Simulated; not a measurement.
# AlGaN2 (heterobilayer): band gap by G0W0 on PBEsol, part 2 of 2

Aim: the quasiparticle gap of AlGaN2 (heterobilayer), starting from PBEsol.

PBEsol, then G0W0 on it, plane waves, PAW. Known limits of the many-body steps: finite bands, screening cutoff and k mesh; no spin-orbit coupling in G0W0; d shells not analysed.

So far. Step 2 (The PBEsol band structure): Over mesh and path the gap is 2.040 eV, from k = (0.333, 0.333, 0.000) to k = Γ. The least direct gap found is 2.369 eV, at k = Γ. The program's warnings for this run: xc potential rough in thin density. Step 3 (One-shot GW): Over 6 of 7 irreducible mesh points the G0W0 gap is 3.789 eV, from k = (0.333, 0.333, 0.000) to k = Γ. The PBEsol gap of this run on the mesh is 2.039 eV.

### Step 4. Spin-orbit coupling in PBEsol

This run has two-component orbitals with spin-orbit coupling.

This step: DFT, PBEsol with spin-orbit coupling, plane waves, PAW; PAW set soft_1.

input.yaml

```yaml
crystal:
  lattice:
    - [3.1433178892, 0.0, 0.0]
    - [-1.5716589446, 2.7221931442, 0.0]
    - [0.0, 0.0, 30.9]
  atoms:
    - { symbol: Ga, position: [0.3333333333, 0.6666666667, 0.4384455053] }
    - { symbol: "N", position: [0.6666666667, 0.3333333333, 0.4377998544] }
    - { symbol: Al, position: [0.3333333333, 0.6666666667, 0.5618777573] }
    - { symbol: "N", position: [0.6666666667, 0.3333333333, 0.5622001456] }
  periodic: [true, true, false]
kpoints:
  mp_grid: { grid: [9, 9, 1] }
  band_path:
    path: [[0.0, 0.0, 0.0], [0.5, 0.0, 0.0], [0.3333333333, 0.3333333333, 0.0]]
    npoints: 1
hamiltonian:
  xc: pbesol
  pseudopotentials: { kind: paw_fr, paw: { folder: soft_1 }, xc_functional: pbe }
scf:
  occupations: { method: fixed }
  n_extra_bands: 10
magnetization:
  noncollinear: true
  spin_orbit: true
output:
  eigenvalues: true
```

Launch:

```console
$ dft run input.yaml --threads 8 --pin off --max-ram 17510MiB --backend cpu --events-out ev --progress --plain --runs-dir out
```

Numbers of over 12 decimals in the logs are rounded to 6 here.

The log of the run:

```text
[...]
non-collinear run that drives no moment, with spin-orbit: no starting moment large enough to seed its density (crystal.atoms[].spin), no starting occupations that ask for one, no magnetisation constraint and no magnetic field, so the semilocal B_xc is pinned to zero
Crystal: 4 atoms, lattice volume = 264.403 Å³
Basis set: ecut = 420 eV, 5119 PW (Γ)
Bands: 36, of which v1, the nominal top of the filled ones, is band 26 counted from 1 (25 counted from 0)
Symmetry: 6 space group operations + 6 with time reversal
[...]
k-points: 12 of 81 (time reversal used)
Projection manifold: j_resolved (fully-relativistic pseudo-atomic orbitals)
[...]
SCF iter   1: F=—  HF=-5032.863604 eV  |F-HF|=—  |Δ(HF+E_count)|=         —  Δρ=7.66e-2  dr2=2.09e1  dr2_m=0.00e0 (ungated)  ethr=3.10e-3  |M|=0.00e0 ∫|m|=0.00e0 μB  |m|>n=0.0e0 m-floor=0.0e0 τ_xc=0.0e0  β_m=0.30  ⟨swp⟩=7.2  Hψ=2445  notcnv=0  defer=64
[...]
spin=Noncollinear: Resta preconditioning applied to the charge; magnetization (m_x, m_y, m_z) channels mix plain (no charge-response kernel on spin).
SCF iter   2: F=—  HF=-5027.261984 eV  |F-HF|=—  |Δ(HF+E_count)|=    5.60e0  Δρ=2.35e-2  dr2=1.77e0  dr2_m=0.00e0 (ungated)  ethr=3.10e-3  |M|=0.00e0 ∫|m|=0.00e0 μB  |m|>n=0.0e0 m-floor=0.0e0 τ_xc=0.0e0  β_m=0.35  ⟨swp⟩=4.9  Hψ=1252  notcnv=0  defer=71
[...]
SCF iter  10: F=-5026.777822 eV  HF=-5026.777822 eV  |F-HF|=2.23e-8  |Δ(HF+E_count)|=   8.94e-8  Δρ=3.65e-6  dr2=3.19e-8  dr2_m=0.00e0 (ungated)  ethr=3.85e-10  |M|=0.00e0 ∫|m|=0.00e0 μB  |m|>n=0.0e0 m-floor=0.0e0 τ_xc=0.0e0  ⟨swp⟩=4.0  Hψ=1402  notcnv=0
SCF 1 converged in 10 iterations: F = -5026.777822 eV  dr2 = 3.19e-8
[...]
SCF converged after 10 iterations
Magnetization: |M| = 0.0000 μB,  M = (+0.0000, +0.0000, +0.0000) μB
Absolute magnetization: 0.0000 μB (∫|m|)
  site 0: m = (+0.0000, +0.0000, +0.0000) μB, |m| = 0.0000 μB  (R = 0.75 Å)
  site 1: m = (+0.0000, +0.0000, +0.0000) μB, |m| = 0.0000 μB  (R = 0.75 Å)
  site 2: m = (+0.0000, +0.0000, +0.0000) μB, |m| = 0.0000 μB  (R = 0.75 Å)
  site 3: m = (+0.0000, +0.0000, +0.0000) μB, |m| = 0.0000 μB  (R = 0.75 Å)
Free energy (F): -5026.777822 eV
[...]
Internal energy: -5026.777822 eV  (E = F + TS)
E sigma→0 (E₀):  -5026.777822 eV
Fermi energy:    -5.259523 eV
[...]
--- Band table (eV; the first three rows and the last of 12) ---
  k-point 0: bands = [... 22 lower, -5.5950, -5.5950, -5.5858, -5.5858, -3.2211, -3.2211, -1.8706 (-1.8706°), -1.8706 (-1.8706°), ... 6 higher]
  k-point 1: bands = [... 22 lower, -6.2898, -6.2898, -5.8617, -5.8615, -2.6052, -2.6051, -1.3839 (-1.3839°), -1.3833 (-1.3833°), ... 6 higher]
  k-point 2: bands = [... 22 lower, -6.5276, -6.5276, -6.4833, -6.4831, -1.6523, -1.6507, -0.5597 (-0.5597°), -0.5561 (-0.5561°), ... 6 higher]
  k-point 11: bands = [... 22 lower, -5.6452, -5.6412, -5.2638, -5.2595, -0.9515, -0.9504, 0.9575, 0.9586, ... 6 higher]
  ° read free of the cell's end (the report's vacuum.weakly_bound_levels)
  °? not known for the slab's own: over its row's bound_up_to_ev there, or no deeper under its free states than its continued_xc_part_ev in size
```

Elapsed: 8.7 s, on 8 threads of Arm Neoverse V1, shared host; peak memory 1.7 GiB; 64 s of CPU time.

This step gave:

```yaml
gap: 2.038 eV
valence_top_at: K
conduction_bottom_at: Γ
least_direct_gap: 2.365 eV
cell_height: 30.90 Å
thickness_between_outer_atoms: 3.844 Å
ionisation_potential_top_face: 5.255 eV
electron_affinity_top_face: 3.217 eV
```

Over mesh and listed points the gap is 2.038 eV, from k = (0.333, 0.333, 0.000) to k = Γ. The least direct gap found is 2.365 eV, at k = Γ. PBEsol+SOC against PBEsol: 2.038 − 2.040 = −0.002 eV, with the same mesh, set of files (read in its fully relativistic form for the spin-orbit run) and cutoff, and both edges at the same k points. The spin-orbit run sees mesh and listed points alone, so its gap is an upper bound: the coupling can move an edge off these points, the more so as this crystal has no centre of inversion, and the change over the zone, its sign included where it is small, is not known.

### Step 5. Side by side

Each gap is the least one over the points named; times are wall times on shared hosts, not benchmarks. A G0W0 time includes the run's own self-consistent start. Runs with listed points see these and the mesh alone, so an edge that moves elsewhere is missed. Rows marked * are further runs, not shown as steps, whose inputs differ from the G0W0 step on the same start in the columns given; solver thresholds can differ too.

| level | mesh | files, cutoff | bands summed, screening | points | gap (eV) | valence top | conduction bottom | least direct gap (eV) | time |
| --- | --- | --- | --- | --- | --- | --- | --- | --- | --- |
| PBEsol | 9×9×1 | soft_1 PAW, 420 eV | - | mesh and path | 2.040 | (0.333, 0.333, 0.000) | Γ | 2.369 | 2.6 s |
| PBEsol+SOC | 9×9×1 | soft_1 PAW, 420 eV | - | mesh and listed points | 2.038 | (0.333, 0.333, 0.000) | Γ | 2.365 | 8.7 s |
| G0W0@PBEsol* | 6×6×1 | soft_1 PAW, 420 eV | 170, 41 eV | 6 of 7 irreducible mesh points | 3.598 | (0.333, 0.333, 0.000) | Γ | 3.914 | 17 s |
| G0W0@PBEsol | 6×6×1 | soft_1 PAW, 420 eV | 402, 75 eV | 6 of 7 irreducible mesh points | 3.789 | (0.333, 0.333, 0.000) | Γ | 4.103 | 82 s |

### Step 6. Outcome

| Item | Value |
| --- | --- |
| PBEsol gap over mesh and path | 2.040 eV, from k = (0.333, 0.333, 0.000) to k = Γ |
| G0W0@PBEsol gap over 6 of 7 irreducible mesh points | 3.789 eV, from k = (0.333, 0.333, 0.000) to k = Γ |
| PBEsol+SOC gap over mesh and listed points | 2.038 eV |
| GW settings | 6×6×1 mesh, 389 empty bands, screening to 75 eV, PAW set soft_1 files |
| known limits | finite bands, screening cutoff and k mesh; no spin-orbit coupling in G0W0; d shells not analysed |

What this shows: Over 6 of 7 irreducible mesh points the G0W0 gap is 3.789 eV, from k = (0.333, 0.333, 0.000) to k = Γ. The PBEsol gap of this run on the mesh is 2.039 eV. The two states that bound the G0W0 gap lie that far apart at the start, so the correction of the gap is 3.789 − 2.039 = +1.750 eV. The valence state moves by −6.129 − (−5.258) = −0.871 eV and the conduction state by −2.340 − (−3.219) = +0.879 eV, on the run's own scale; with 170 bands the edge states move by −0.651 and +0.907 eV, so the split between the edges depends on the bands and cutoff. Both edges that PBEsol shows over mesh and path lie at k points where levels were corrected. Levels at other points were not corrected, so a lower G0W0 gap elsewhere in the zone is not ruled out. From 170 bands and 41 eV to 402 bands and 75 eV the gap moves by 3.789 − 3.598 = +0.191 eV; bands and screening cutoff rise together, so their parts are not told apart. Two runs can't test a law of convergence, so the limit is not known. PBEsol+SOC against PBEsol: 2.038 − 2.040 = −0.002 eV, with the same mesh, set of files (read in its fully relativistic form for the spin-orbit run) and cutoff, and both edges at the same k points. The spin-orbit run sees mesh and listed points alone, so its gap is an upper bound: the coupling can move an edge off these points, the more so as this crystal has no centre of inversion, and the change over the zone, its sign included where it is small, is not known. What spin-orbit coupling does to the G0W0 levels was not computed, so no sum with the G0W0 gap is formed. The G0W0 runs are scalar-relativistic. One-shot GW is known to converge slowly in bands for compounds with shallow d shells. The cell holds Ga; the filling of the d shell and its place against the gap were not analysed here. No pair of G0W0 runs that differ in the mesh alone is shown (6×6×1 is a supercell whose nearest images lie 19 Å apart), so the error from the mesh is not known here. G0W0 is shown with one set of atomic data (soft_1 PAW), so the error from the files is not known here.

[Paths, hosts, dates, memory and timing lines, banners, echoed tables and standing remarks are left out of the program output.]

[Logs are printed without paths, hosts, clocks, repeated set-up lines and the standing remarks that a program may print on its own settings, such as how far it seeks lower states.]

[Runs of the session that timed out or met a known fault of the program may be left out.]

[Cells called generated may have been cut or substituted from an entry of the Crystallography Open Database or the Materials Project.]

[Hosts, paths, dates, database ids (printed as entryN), source tags and the programs' standing remarks are cut or masked in the printed files.]
